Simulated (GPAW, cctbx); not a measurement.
## (GaAs)1(AlAs)1: what bonding does to one electron reflection, worked out

(GaAs)1(AlAs)1, P-4m2 (no. 115), a = 4.0653 Å, b = 4.0653 Å, c = 5.7453 Å, α = 90.00°, β = 90.00°, γ = 90.00°.

| atom | mult. | x | y | z |
| --- | --- | --- | --- | --- |
| As1 | 2 | 1/2 | 0 | 0.2525 |
| Ga1 | 1 | 0 | 0 | 0 |
| Al1 | 1 | 1/2 | 1/2 | 1/2 |

The cell is a (GaAs)1(AlAs)1 superlattice along [001] of the zinc-blende type, started at the mean lattice constant and relaxed freely, with no substrate.

A DFT run (GPAW, PBE, 450 eV, 6×6×5 k-points (along the axes of the calculation cell), Fermi–Dirac width 0.05 eV) gives the static X-ray structure factor of 110 as 19.311 e for the conventional cell; superposed free atoms give 19.109 e. **Problem.** Find the Fourier component V of the crystal potential and the two-beam extinction distance at 300 kV in both cases.

### 1. Geometry

The cell volume is Ω = 94.95 Å³ and d(110) = 2.8746 Å, so g = 1/d = 0.3479 Å⁻¹.

### 2. The nuclei

Electrons feel nuclei as well as electrons, so the nuclear charges are summed with the same phases.

Phase sums Σ exp(2πi h·x), turned so that the total is real and positive: As +2.000, Ga -1.000, Al -1.000. Then F_Z = 33 × (+2.000) + 31 × (-1.000) + 13 × (-1.000) = 22.00 e. The electron term has the same sign for this reflection.

### 3. Mott–Bethe

Poisson's equation, term by term, gives V = (e/4πε₀)(F_Z − F)/(πΩg²), with e/4πε₀ = 14.3996 V Å.

The prefactor is 14.3996 × 2.8746²/(π × 94.95) = 0.39889 V per electron. Free atoms: (22.00 − 19.109) × 0.39889 = 1.153 V. Crystal: (22.00 − 19.311) × 0.39889 = 1.073 V. F changes by +1.06 % and V by -7.0 %: the same 0.20 e is measured against F_Z − F = 2.9 e in place of F = 19.1 e.

### 4. Extinction distance

In the two-beam case ξ = 1/(λU) with U = 2γm₀eV/h², that is ξ = 150.41 V Å²/(γλV).

At 300 kV, λ = 0.01969 Å and γ = 1.5871. Free atoms: ξ = 4174 Å. Crystal: ξ = 4488 Å. The thickness fringes go as sin²(πt/ξ), so the two patterns slip by a quarter of a period when t|1/ξ₁ − 1/ξ₀| = 1/4, at t ≈ 1494 nm, thicker than usual samples. Thermal motion, absorption and many-beam coupling, left out here, change a real pattern.

### 5. Answer

V(110) is 1.07 V against 1.15 V, and ξ is 4488 against 4174 Å. Limits: static atoms, two beams.

Wall times of the underlying runs (AlGaAs2), on shared hosts:

| program | run | level | atoms | k-mesh | cutoff | hardware | wall time |
| --- | --- | --- | --- | --- | --- | --- | --- |
| GPAW | relaxation | PBE | 4 | 6×6×4 | 570 eV | 4 MPI ranks of Arm Neoverse V2 | 14 s |
| GPAW | SCF and density | PBE | 4 | 6×6×5 | 450 eV | 4 MPI ranks of Arm Neoverse V2 | 5.5 s |
| cctbx | structure factors | – | – | – | – | 1 thread of Arm Neoverse V2 | 0.27 s |

Each time is that of one step. Some steps read the files of earlier runs, which need not all be listed here.
